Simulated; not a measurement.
# NaAlTeO (built on the sites of a database entry of NaAlO2): the cell at rest

Aim: bring NaAlTeO (built on the sites of a database entry of NaAlO2) to small forces and stress, as phonons need.

Method: DFT PBEsol, scalar-relativistic, plane waves, PAW.

Most raw output is cut from this account.

The structure was built from a prototype and need not be the compound's stable phase.

### 1. The starting structure

The structure is trigonal, space group R3m (No. 160). The conventional cell has a = 3.100 Å, b = 3.100 Å, c = 17.163 Å, α = 90.00°, β = 90.00°, γ = 120.00°. Na has 3 O at 2.54 Å and 3 Te at 2.54 Å nearest. Al has 3 Te at 2.08 Å and 3 O at 2.08 Å nearest. Nearest to Te lie 3 Al at 2.08 Å and 3 Na at 2.54 Å and 6 Te at 3.10 Å. O has 3 Al at 2.08 Å and 3 Na at 2.54 Å nearest. Farther neighbours and most contacts between anions are not listed.

### 2. Probe on a coarse mesh

First a cheap look: the gap decides the mesh and the occupations, the pressure tells how far the cell has to move.

File input.yaml:

```yaml
crystal:
  lattice:
    - [1.54984, 0.8948, 5.72094]
    - [-1.54984, 0.8948, 5.72094]
    - [0.0, -1.7896, 5.72094]
  atoms:
    - { symbol: Na, position: [0.0, 0.0, 0.0] }
    - { symbol: Al, position: [0.5, 0.5, 0.5] }
    - { symbol: Te, position: [0.228, 0.228, 0.228] }
    - { symbol: O, position: [0.772, 0.772, 0.772] }
kpoints:
  mp_grid: { grid: [6, 6, 6] }
hamiltonian:
  xc: pbesol
scf:
  occupations: { method: gaussian, width: 0.1 }
output:
  forces: true
  stress: true
  eigenvalues: true
```

Command:

```
$ dft run input.yaml --threads 4 --pin off --max-ram 7168MiB --backend cpu --events-out ev --progress --plain --runs-dir out
```

Elapsed: 1.4 s, on 4 threads of Arm Neoverse V2, shared host; peak memory 0.35 GiB.

Numbers from this step:

```
pressure           : 104.7 GPa
volume per atom    : 11.90 Å³
gap on the k-mesh  : 0.2450 eV
direct gap on mesh : 0.2450 eV
```

The coarse mesh shows a gap of 0.25 eV and a pressure of 104.7 GPa.

### 3. Coarse relaxation

The start is far from rest, so a relaxation with loose tolerances brings it close first.

Changes to input.yaml since step 2:

```diff
@@ -11,3 +11,3 @@
 kpoints:
-  mp_grid: { grid: [6, 6, 6] }
+  mp_grid: { grid: [9, 9, 9] }
 hamiltonian:
@@ -20 +20,6 @@
   eigenvalues: true
+relax:
+  adjacent_minimum: "off"
+  f_tol: 0.05
+  max_steps: 80
+  cell: { stress_tol: 0.5 }
```

Wall time 26 s (4 threads); peak memory 0.5 GiB; 99 s of CPU time.

The steps of the relaxation:

| step | energy less that of the first step (eV) | largest force component (eV/Å) | pressure (GPa) | volume (Å³) |
| --- | --- | --- | --- | --- |
| 1 | 0.0000 | 16.4842 | 104.44 | 47.60 |
| 2 | -6.1409 | 5.6130 | 42.16 | 53.37 |
| 3 | -7.7716 | 2.4132 | 19.73 | 57.86 |
| 4 | -8.3594 | 0.4565 | 7.06 | 62.14 |
| 5 | -8.4452 | 0.2459 | 2.30 | 64.77 |
| 6 | -8.4493 | 0.2373 | -0.23 | 66.02 |
| 7 | -8.4572 | 0.0292 | 0.06 | 66.02 |
| 8* | -8.6328 | 0.0422 | 3.16 | 66.02 |
| 9 | -8.6609 | 0.0294 | 1.04 | 68.10 |
| 10 | -8.6648 | 0.0395 | -0.39 | 69.94 |
| 11* | -8.6728 | 0.0396 | -0.36 | 69.94 |

Relaxation steps marked * repeat the geometry before them on a plane-wave basis chosen anew for their cell, so energy and pressure can jump there.

The run keeps the 6 symmetry operations that it works with, so distortions that break them were not tested.

| cell as run | before | after | change |
| --- | --- | --- | --- |
| a (Å) | 5.994 | 7.185 | +19.9 % |
| b (Å) | 5.994 | 7.185 | +19.9 % |
| c (Å) | 5.994 | 7.185 | +19.9 % |
| α (°) | 29.97 | 27.53 | -8.1 % |
| β (°) | 29.97 | 27.53 | -8.1 % |
| γ (°) | 29.97 | 27.53 | -8.1 % |
| volume (Å³/atom) | 11.90 | 17.48 | +46.9 % |

The atoms that moved most (Å, as changes of fractional coordinates times the final cell):

| atom | dx | dy | dz | length |
| --- | --- | --- | --- | --- |
| Al2 | 0.000 | 0.000 | -0.508 | 0.508 |
| Na1 | 0.000 | 0.000 | 0.465 | 0.465 |
| Te3 | 0.000 | 0.000 | 0.116 | 0.116 |
| O4 | 0.000 | 0.000 | -0.073 | 0.073 |

The relaxed structure:

```cif
data_structure
_symmetry_space_group_name_H-M 'P 1'
_symmetry_Int_Tables_number 1
_cell_length_a 7.1851
_cell_length_b 7.1851
_cell_length_c 7.1851
_cell_angle_alpha 27.528
_cell_angle_beta 27.528
_cell_angle_gamma 27.528
_cell_volume 69.94
loop_
_atom_site_label
_atom_site_type_symbol
_atom_site_fract_x
_atom_site_fract_y
_atom_site_fract_z
_atom_site_occupancy
Na1 Na 0.02242 0.02242 0.02242 1
Al2 Al 0.47551 0.47551 0.47551 1
Te3 Te 0.23359 0.23359 0.23359 1
O4 O 0.76848 0.76848 0.76848 1
```

Numbers from this step:

```
pressure          : -0.3565 GPa
volume per atom   : 17.48 Å³
gap on the k-mesh : 0 eV
```

In this step the volume went from 11.90 to 17.48 Å³/atom.

### 4. Bringing the structure to rest

Harmonic phonons are second derivatives at a point where the forces vanish, and they are wanted at zero stress, so atoms and cell are relaxed first.

File input.yaml:

```yaml
crystal:
  lattice:
    - [1.7095015127, 0.9869811586, 6.9086139944]
    - [-1.7095015127, 0.9869811586, 6.9086139944]
    - [0.0, -1.9739623171, 6.9086139944]
  atoms:
    - { symbol: Na, position: [0.0224239066, 0.0224239066, 0.0224239066] }
    - { symbol: Al, position: [0.4755077526, 0.4755077526, 0.4755077526] }
    - { symbol: Te, position: [0.2335906846, 0.2335906846, 0.2335906846] }
    - { symbol: O, position: [0.7684776562, 0.7684776562, 0.7684776562] }
kpoints:
  mp_grid: { grid: [12, 12, 12] }
hamiltonian:
  xc: pbesol
scf:
  occupations: { method: gaussian, width: 0.1 }
output:
  forces: true
  stress: true
  eigenvalues: true
  write_density: true
  write_potential: true
  elf: true
  volumetric_format: npy
relax:
  adjacent_minimum: "off"
  f_tol: 0.005
  max_steps: 80
  cell: { stress_tol: 0.05 }
```

It took 53 s on 4 threads; peak memory 0.63 GiB.

Relaxation path:

| step | energy less that of the first step (eV) | largest force component (eV/Å) | pressure (GPa) | volume (Å³) |
| --- | --- | --- | --- | --- |
| 1 | 0.0000 | 0.0568 | -0.49 | 69.94 |
| 2 | -0.0005 | 0.1502 | 0.05 | 69.04 |
| 3 | -0.0022 | 0.0424 | -0.17 | 69.52 |
| 4 | -0.0021 | 0.0630 | -0.32 | 69.61 |
| 5 | -0.0030 | 0.0125 | 0.06 | 69.33 |
| 6 | -0.0030 | 0.0023 | -0.01 | 69.38 |
| 7* | -0.0024 | 0.0024 | -0.03 | 69.38 |

Relaxation steps marked * repeat the geometry before them on a plane-wave basis chosen anew for their cell, so energy and pressure can jump there. Relaxation step 2 was tried and not accepted.

The run keeps the 6 symmetry operations that it works with, so distortions that break them were not tested.

| conventional cell, symmetrised | before | after | change |
| --- | --- | --- | --- |
| a (Å) | 3.419 | 3.399 | -0.6 % |
| b (Å) | 3.419 | 3.399 | -0.6 % |
| c (Å) | 20.726 | 20.799 | +0.4 % |
| volume (Å³/atom) | 17.48 | 17.34 | -0.8 % |

The atoms that moved most (Å, as changes of fractional coordinates times the final cell):

| atom | dx | dy | dz | length |
| --- | --- | --- | --- | --- |
| Te3 | 0.000 | 0.000 | 0.011 | 0.011 |
| Na1 | 0.000 | 0.000 | -0.011 | 0.011 |
| Al2 | 0.000 | 0.000 | -0.006 | 0.006 |
| O4 | 0.000 | 0.000 | 0.006 | 0.006 |

The relaxed structure:

```cif
data_structure
_symmetry_space_group_name_H-M 'P 1'
_symmetry_Int_Tables_number 1
_cell_length_a 7.2055
_cell_length_b 7.2055
_cell_length_c 7.2055
_cell_angle_alpha 27.287
_cell_angle_beta 27.287
_cell_angle_gamma 27.287
_cell_volume 69.38
loop_
_atom_site_label
_atom_site_type_symbol
_atom_site_fract_x
_atom_site_fract_y
_atom_site_fract_z
_atom_site_occupancy
Na1 Na 0.02192 0.02192 0.02192 1
Al2 Al 0.47522 0.47522 0.47522 1
Te3 Te 0.23410 0.23410 0.23410 1
O4 O 0.76876 0.76876 0.76876 1
```

Numbers from this step:

```yaml
pressure: -0.02515 GPa
volume_per_atom: 17.34 Å³
```

ELF in the ac plane of the cell as run, not the conventional one, at fractional y = 0.022, with atoms of Na within 0.2 Å of it. It is the smooth field of the valence electrons, not physical close to the nuclei.

Ten even steps from '_' (0.02) to '@' (0.78), each cell a mean:
```
**==**++____..::::..::==++++++--::..__--
--****##==__..------::::--------::..____
__::**##**..__::++++==::..::::::::......
..__..==**--__..==####**--........::::::
==--..__::::____::**%%@@##--......::----
****++::__________==##@@@@%%==....::--++
**####**==..______..++%%@@@@%%--..::--++
****######++::______::++%%@@@@##--..--++
********##%%**--..____::++%%@@@@**::::==
**##**++**##%%##==..____::++##%%##==::::
--****++++++##%%%%++..____..==**##++--..
::==##**++==++##%%%%==..______::==++--::
..::++##**==--++##%%##--________..::--::
....--**##**==--++##%%**::__________....
......--**##**====++##%%++..__::--..____
______..--**##**++++**####==__::****==__
..______..--**##**++++**##**::__==####++
**::______..--++##******####++....******
++**::____....::==**##****##**--__::**==
--++**..__......::--**********==..__--**
```
Columns run along a (7.2 Å), rows up along c (7.2 Å). Atoms in or near the plane, at fractional coordinates: Na at (0.02, 0.02).

Valence density in the ac plane of the cell as run, not the conventional one, at fractional y = 0.022, with atoms of Na within 0.2 Å of it. It is the smooth field of the valence electrons, not physical close to the nuclei.

Values in e/Å³, 11 rows by 16 columns, each cell a mean:
```
 5 12  6  1  0  0  0  0  0  0  0  0  0  0  0  0
 0  1  3  2  0  0  0  0  0  0  0  0  0  0  0  0
 0  0  0  0  0  0  0  0  1  1  0  0  0  0  0  0
 0  0  0  0  0  0  0  0  0  1  1  1  0  0  0  0
 0  0  1  0  0  0  0  0  0  0  0  1  1  0  0  0
 0  0  1  1  1  0  0  0  0  0  0  0  0  0  0  0
 0  0  0  1  2  2  1  0  0  0  0  0  0  0  0  0
 0  0  0  0  1  3  2  1  0  0  0  0  0  0  0  0
 0  0  0  0  0  1  1  1  1  0  0  0  0  1  1  0
 2  0  0  0  0  0  0  1  1  1  0  0  0  1  6  9
16  6  0  0  0  0  0  0  0  0  0  0  0  0  1  9
```
Columns run along a (7.2 Å), rows up along c (7.2 Å). Atoms in or near the plane, at fractional coordinates: Na at (0.02, 0.02).

Electrostatic potential energy in the ac plane of the cell as run, not the conventional one, at fractional y = 0.022, with atoms of Na within 0.2 Å of it. With pseudopotentials it is smooth inside the atoms' cores, unlike the true potential.

Ten even steps from '0' (-35 eV) to '9' (11 eV), each cell a mean:
```
10058999999999999997
72017999999999999999
97425899999999999999
99866789999999999999
99988889999999999999
99999889999889999999
88999999999988999999
87789999999998899999
87567999999999899999
97555689999999999999
99655568999999999999
99865766899999999999
99985686689999999999
99997578668999888999
99999756756999887899
99999975555799986578
89999998655689986215
48999999865579998400
03899999997778999720
00489999999888999971
```
Columns run along a (7.2 Å; values clipped at the 3rd and 97th percentile), rows up along c (7.2 Å). Atoms in or near the plane, at fractional coordinates: Na at (0.02, 0.02).

In this step the volume went from 17.48 to 17.34 Å³/atom.

### 5. Tight relaxation

Phonons need a cell at rest on their own settings, so the relaxation is repeated with tight tolerances on forces and stress, using the mesh and the filling of the phonon run that follows.

File input.yaml:

```yaml
crystal:
  lattice:
    - [1.6996458689, 0.981291, 6.9330618028]
    - [-1.6996458689, 0.981291, 6.9330618028]
    - [0.0, -1.9625819999, 6.9330618028]
  atoms:
    - { symbol: Na, position: [0.0219183422, 0.0219183422, 0.0219183422] }
    - { symbol: Al, position: [0.4752182029, 0.4752182029, 0.4752182029] }
    - { symbol: Te, position: [0.2341021262, 0.2341021262, 0.2341021262] }
    - { symbol: O, position: [0.7687613287, 0.7687613287, 0.7687613287] }
kpoints:
  mp_grid: { grid: [12, 12, 12] }
hamiltonian:
  xc: pbesol
scf:
  occupations: { method: methfessel_paxton, width: 0.15 }
output:
  forces: true
  stress: true
  eigenvalues: true
relax:
  adjacent_minimum: "off"
  f_tol: 0.001
  max_steps: 60
  cell: { stress_tol: 0.01 }
```

Run time: 46 s. Hardware: 4 threads; peak memory 0.63 GiB.

Little changed from the start: no atom moved by 0.005 Å and no cell edge by 0.1 %.

Numbers from this step:

```yaml
pressure: 1.32e-4 GPa
```

The largest force component left is 0.15 meV/Å and the pressure is 0.000 GPa, within the tolerances set. The cell now holds 17.34 Å³/atom.

### 6. Summary of results

| Item | Value |
| --- | --- |
| space group after relaxation (within 0.01 Å) | R3m |
| lattice constant a | 3.399 Å |
| lattice constant b | 3.399 Å |
| lattice constant c | 20.791 Å |
| volume per atom | 17.3 Å³ |

The largest force component left is 0.15 meV/Å and the pressure is 0.000 GPa, within the tolerances set. The cell now holds 17.34 Å³/atom. The relaxation keeps the symmetry of its start, so it says nothing on stability against lower symmetry. Spin-orbit coupling is left out, which can matter for the heavy elements here. The starting cell was built on a prototype and not taken from a measurement, so the phase need not exist.

[Logs are printed without paths, hosts, clocks, repeated set-up lines and the standing remarks that a program may print on its own settings, such as how far it seeks lower states.]

[Hosts, paths, dates, database ids (printed as entryN), source tags and the programs' standing remarks are cut or masked in the printed files.]
